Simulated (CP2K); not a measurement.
## Inner-shell spectrum of benzene

Wanted: line positions and strengths at the C K edge of benzene.

Calculated with CP2K 2026.2; linear-response TDDFT with core-valence separation, all-electron GAPW.

Report form: the programs' logs are mostly left out.

**1. Starting point**

Bond lengths: C1–C2 1.395 Å, C2–C3 1.395 Å, C3–C4 1.395 Å, C4–C5 1.395 Å, C1–C6 1.395 Å, C5–C6 1.395 Å, C1–H7 1.087 Å, C2–H8 1.087 Å, C3–H9 1.087 Å, C4–H10 1.087 Å, C5–H11 1.087 Å, C6–H12 1.087 Å. Angles: C1–C2–C3 120.0°, C1–C2–H8 120.0°, C3–C2–H8 120.0°, C2–C1–C6 120.0°, C2–C1–H7 120.0°, C6–C1–H7 120.0°, C2–C3–C4 120.0°, C2–C3–H9 120.0°, C4–C3–H9 120.0°, C3–C4–C5 120.0°, C3–C4–H10 120.0°, C5–C4–H10 120.0°, C4–C5–C6 120.0°, C4–C5–H11 120.0°.

**2. Relaxing the start structure**

The start structure is a rough guess, built from the bonding pattern.

run.inp

```
&GLOBAL
  PROJECT mol
  RUN_TYPE GEO_OPT
  PRINT_LEVEL LOW
  PREFERRED_DIAG_LIBRARY SCALAPACK
&END GLOBAL
&MOTION
  &GEO_OPT
    OPTIMIZER BFGS
    MAX_ITER 60
    MAX_FORCE 6.0E-4
    MAX_DR 6.0E-3
    RMS_DR 3.0E-3
  &END GEO_OPT
&END MOTION
&FORCE_EVAL
  &DFT
    BASIS_SET_FILE_NAME BASIS_MOLOPT_UZH
    POTENTIAL_FILE_NAME POTENTIAL_UZH
    CHARGE 0
    &MGRID
      CUTOFF 320
      REL_CUTOFF 40
    &END MGRID
    &SCF
      EPS_SCF 1.0E-6
      MAX_SCF 60
    &END SCF
    &XC
      &XC_FUNCTIONAL PBE
      &END XC_FUNCTIONAL
    &END XC
  &END DFT
  &SUBSYS
    &CELL
      ABC 12 12 12
      PERIODIC XYZ
    &END CELL
    &TOPOLOGY
      &CENTER_COORDINATES
      &END CENTER_COORDINATES
    &END TOPOLOGY
    &COORD
      C    -0.797400    1.143900    0.033200
      C    -1.388800   -0.116000   -0.057900
      C    -0.591400   -1.260000   -0.091100
      C     0.797400   -1.143900   -0.033200
      C     1.388800    0.116000    0.057900
      C     0.591400    1.260000    0.091100
      H    -1.418700    2.035200    0.059100
      H    -2.470800   -0.206400   -0.103000
      H    -1.052200   -2.241600   -0.162000
      H     1.418700   -2.035200   -0.059100
      H     2.470800    0.206400    0.103000
      H     1.052200    2.241600    0.162000
    &END COORD
    &KIND C
      BASIS_SET TZV2P-MOLOPT-PBE-GTH-q4
      POTENTIAL GTH-PBE-q4
    &END KIND
    &KIND H
      BASIS_SET TZV2P-MOLOPT-PBE-GTH-q1
      POTENTIAL GTH-PBE-q1
    &END KIND
  &END SUBSYS
&END FORCE_EVAL
```

Launch:

```bash
$ OMP_NUM_THREADS=4 cp2k.psmp -i run.inp -o run.out
```

Wall time 34 s (4 threads of Arm Neoverse V2, shared host); peak memory 1.1 GiB; 84 s of CPU time.

The optimisation converged. Bond lengths (Å): C1–C2 1.399, C1–C6 1.398, C2–C3 1.399, C3–C4 1.398, C4–C5 1.399, C5–C6 1.399, C–H 1.090.

**3. C K edge, PBEh(45%), aug-cc-pVDZ**

One atom of each bonding pattern is excited: C1 (bonded to 2 C and H), counted 6 times.

run.inp

```
&GLOBAL
  PROJECT mol
  RUN_TYPE ENERGY
  PRINT_LEVEL LOW
  PREFERRED_DIAG_LIBRARY SCALAPACK
&END GLOBAL
&FORCE_EVAL
  &DFT
    BASIS_SET_FILE_NAME EMSL_BASIS_SETS
    POTENTIAL_FILE_NAME POTENTIAL
    AUTO_BASIS RI_XAS MEDIUM
    CHARGE 0
    &MGRID
      CUTOFF 300
      REL_CUTOFF 50
      NGRIDS 5
    &END MGRID
    &QS
      METHOD GAPW
    &END QS
    &POISSON
      PERIODIC NONE
      PSOLVER WAVELET
    &END POISSON
    &SCF
      SCF_GUESS ATOMIC
      EPS_SCF 1.0E-07
      MAX_SCF 60
    &END SCF
    &XC
      &XC_FUNCTIONAL
        &HYB_GGA_XC_PBEH
          _BETA 0.45
        &END HYB_GGA_XC_PBEH
      &END XC_FUNCTIONAL
      &HF
        FRACTION 0.45
        &MEMORY
          MAX_MEMORY 6000
        &END MEMORY
      &END HF
    &END XC
    &XAS_TDP
      &DONOR_STATES
        DEFINE_EXCITED BY_INDEX
        ATOM_LIST 1
        STATE_TYPES 1s
        N_SEARCH 6
        LOCALIZE
      &END DONOR_STATES
      TAMM_DANCOFF T
      N_EXCITED 30
      GRID C 150 200
      &KERNEL
        RI_REGION 3
        &XC_FUNCTIONAL
          &HYB_GGA_XC_PBEH
            _BETA 0.45
          &END HYB_GGA_XC_PBEH
        &END XC_FUNCTIONAL
        &EXACT_EXCHANGE
          FRACTION 0.45
        &END EXACT_EXCHANGE
      &END KERNEL
    &END XAS_TDP
    &LOCALIZE
    &END LOCALIZE
  &END DFT
  &SUBSYS
    &CELL
      ABC 13 13 13
      PERIODIC NONE
    &END CELL
    &TOPOLOGY
      &CENTER_COORDINATES
      &END CENTER_COORDINATES
    &END TOPOLOGY
    &COORD
      C    -0.799902    1.146677    0.033842
      C    -1.392089   -0.117190   -0.057621
      C    -0.592474   -1.264165   -0.091167
      C     0.799902   -1.146677   -0.033842
      C     1.392089    0.117190    0.057621
      C     0.592474    1.264165    0.091167
      H    -1.423853    2.040434    0.059365
      H    -2.477674   -0.207982   -0.103113
      H    -1.054499   -2.249111   -0.162609
      H     1.423853   -2.040434   -0.059365
      H     2.477674    0.207982    0.103113
      H     1.054499    2.249111    0.162609
    &END COORD
    &KIND C
      BASIS_SET aug-cc-pVDZ
      POTENTIAL ALL
    &END KIND
    &KIND H
      BASIS_SET aug-cc-pVDZ
      POTENTIAL ALL
    &END KIND
  &END SUBSYS
&END FORCE_EVAL
```

Wall time 43 s (4 threads); peak memory 2.2 GiB.

192 basis functions. The leading line of an atom is its first one with 35 % of the strongest within 2.5 eV of its lowest line over the strength cut. The first lines with a strength over 0.0015, states within 0.01 eV together:

```csv
atom,energy (eV),states,"strength, one atom"
"C1 (bonded to 2 C and H), 6 alike",281.41,1,0.0524
,284.19,1,0.0104
,285.25,1,0.0027
,286.00,1,0.0034
,286.12,1,0.0038
,287.10,1,0.0025
,287.12,1,0.0050
```

On this uncorrected scale the thresholds (GW2X ionisation energy less its shift, from the run below) lie at C1 286.1 eV; lines above them are discretised continuum.

Broadened with Gaussians of full width 0.5 eV, alike atoms added (oscillator strength per eV; rows of zeros left out):

```csv
E (eV),sum
280.75,0.005
281.00,0.089
281.25,0.438
281.50,0.542
281.75,0.170
282.00,0.014
283.50,0.001
283.75,0.013
284.00,0.077
284.25,0.112
284.50,0.042
284.75,0.006
285.00,0.015
285.25,0.030
285.50,0.020
285.75,0.038
286.00,0.082
286.25,0.058
286.50,0.015
286.75,0.024
287.00,0.078
287.25,0.079
287.50,0.065
287.75,0.112
288.00,0.098
288.25,0.043
288.50,0.024
288.75,0.016
289.00,0.019
289.25,0.014
289.50,0.033
289.75,0.204
290.00,0.348
290.25,0.152
```

**4. GW2X correction, C K edge**

Changed: GW2X switched on. The orbitals of the earlier run with this functional and basis are copied in, so most of the SCF is skipped.

Changes to run.inp since step 3:

```diff
@@ -25,3 +25,3 @@
     &SCF
-      SCF_GUESS ATOMIC
+      SCF_GUESS RESTART
       EPS_SCF 1.0E-07
@@ -64,2 +64,4 @@
       &END KERNEL
+      &GW2X
+      &END GW2X
     &END XAS_TDP
```

Run time: 14 s. Hardware: 4 threads; peak memory 2.2 GiB.

The closing ENERGY line (-230.715 Ha) differs from the SCF total energy (-232.017 Ha); it is printed after the GW2X step and isn't used here.

Against PBEh(45%) in aug-cc-pVDZ, the leading line moves by +5.79 eV, to 287.20 eV.

```csv
atom,GW2X shift (eV),core ionisation energy (eV),leading line (eV),term value (eV)
C1,5.79,291.87,287.20,4.67
```

**5. Another functional, C K edge**

Changed: functional from PBEh(45%) to PBE0.

Changes to run.inp since step 3:

```diff
@@ -32,3 +32,2 @@
         &HYB_GGA_XC_PBEH
-          _BETA 0.45
         &END HYB_GGA_XC_PBEH
@@ -36,3 +35,3 @@
       &HF
-        FRACTION 0.45
+        FRACTION 0.25
         &MEMORY
@@ -57,3 +56,2 @@
           &HYB_GGA_XC_PBEH
-            _BETA 0.45
           &END HYB_GGA_XC_PBEH
@@ -61,3 +59,3 @@
         &EXACT_EXCHANGE
-          FRACTION 0.45
+          FRACTION 0.25
         &END EXACT_EXCHANGE
```

Wall time 43 s (4 threads); peak memory 2.2 GiB; 2 min of CPU time.

Against PBEh(45%) in aug-cc-pVDZ, the leading line moves by -5.60 eV, to 275.81 eV; the strength of C1's goes from 0.0524 to 0.0393. The next line of C1 over the strength cut lies 1.78 eV higher, against 2.78.

**6. Another basis, C K edge**

Changed: basis from aug-cc-pVDZ to 6-31G*.

Changes to run.inp since step 3:

```diff
@@ -92,3 +92,3 @@
     &KIND C
-      BASIS_SET aug-cc-pVDZ
+      BASIS_SET 6-31G*
       POTENTIAL ALL
@@ -96,3 +96,3 @@
     &KIND H
-      BASIS_SET aug-cc-pVDZ
+      BASIS_SET 6-31G*
       POTENTIAL ALL
```

Elapsed: 20 s, on 4 threads; peak memory 1.4 GiB; 44 s of CPU time.

Against PBEh(45%) in aug-cc-pVDZ, the leading line moves by +0.07 eV, to 281.48 eV. The next line of C1 over the strength cut lies 4.04 eV higher, against 2.78.

```csv
atom,energy (eV),states,"strength, one atom"
"C1 (bonded to 2 C and H), 6 alike",281.48,1,0.0517
,285.52,1,0.0250
,287.91,1,0.0079
,288.21,1,0.0090
```

**7. Full TDDFT, C K edge**

Changed: the Tamm–Dancoff approximation dropped. The orbitals of the earlier run with this functional and basis are copied in, so most of the SCF is skipped.

Changes to run.inp since step 3:

```diff
@@ -25,3 +25,3 @@
     &SCF
-      SCF_GUESS ATOMIC
+      SCF_GUESS RESTART
       EPS_SCF 1.0E-07
@@ -50,3 +50,3 @@
       &END DONOR_STATES
-      TAMM_DANCOFF T
+      TAMM_DANCOFF F
       N_EXCITED 30
```

Run time: 13 s. Hardware: 4 threads; peak memory 2.1 GiB.

Against PBEh(45%) in aug-cc-pVDZ, the leading lines stay where they were.

**8. Another input, C K edge**

In this try the input is made faulty on purpose, to show what that does.

Changes to run.inp since step 3:

```diff
@@ -25,3 +25,3 @@
     &SCF
-      SCF_GUESS ATOMIC
+      SCF_GUESS RESTART
       EPS_SCF 1.0E-07
@@ -51,3 +51,3 @@
       TAMM_DANCOFF T
-      N_EXCITED 30
+      N_EXCITED 2
       GRID C 150 200
```

Run time: 13 s. Hardware: 4 threads; peak memory 2.1 GiB.

The input has a fault: far too few excited states. Against PBEh(45%) in aug-cc-pVDZ, the leading lines stay where they were.

```csv
atom,energy (eV),states,"strength, one atom"
"C1 (bonded to 2 C and H), 6 alike",281.41,1,0.0524
```

**9. The C K edge level by level**

```csv
level,exact exchange (%),C1 (eV)
PBE0,25,275.81
PBEh(45%),45,281.41
PBEh(45%) + GW2X,45,287.20
```

Leading lines.

**10. Outcome**

- C 1s ionisation energy, PBEh(45%) + GW2X: C1 291.87 eV
- C K edge, leading lines, PBEh(45%) + GW2X: C1 287.20 eV

What this shows: At the C K edge the leading line of C1 moves from 275.8 eV (PBE0) to 281.4 eV (PBEh(45%)); with GW2X it lies at 287.2 eV (PBEh(45%)). Lines are vertical, at one geometry, with no vibrational structure. GW2X ionisation energies and lines can be off by 1 to 2 eV either way, and a good line position may hide errors that cancel. These values hold no scalar relativity, about 0.1 eV for C 1s. Rydberg lines, and the discretised continuum above threshold, depend on the basis and the box.

[Logs are printed without paths, hosts, clocks, repeated set-up lines and the standing remarks that a program may print on its own settings, such as how far it seeks lower states.]

[Hosts, paths, dates, database ids (printed as entryN), source tags and the programs' standing remarks are cut or masked in the printed files.]
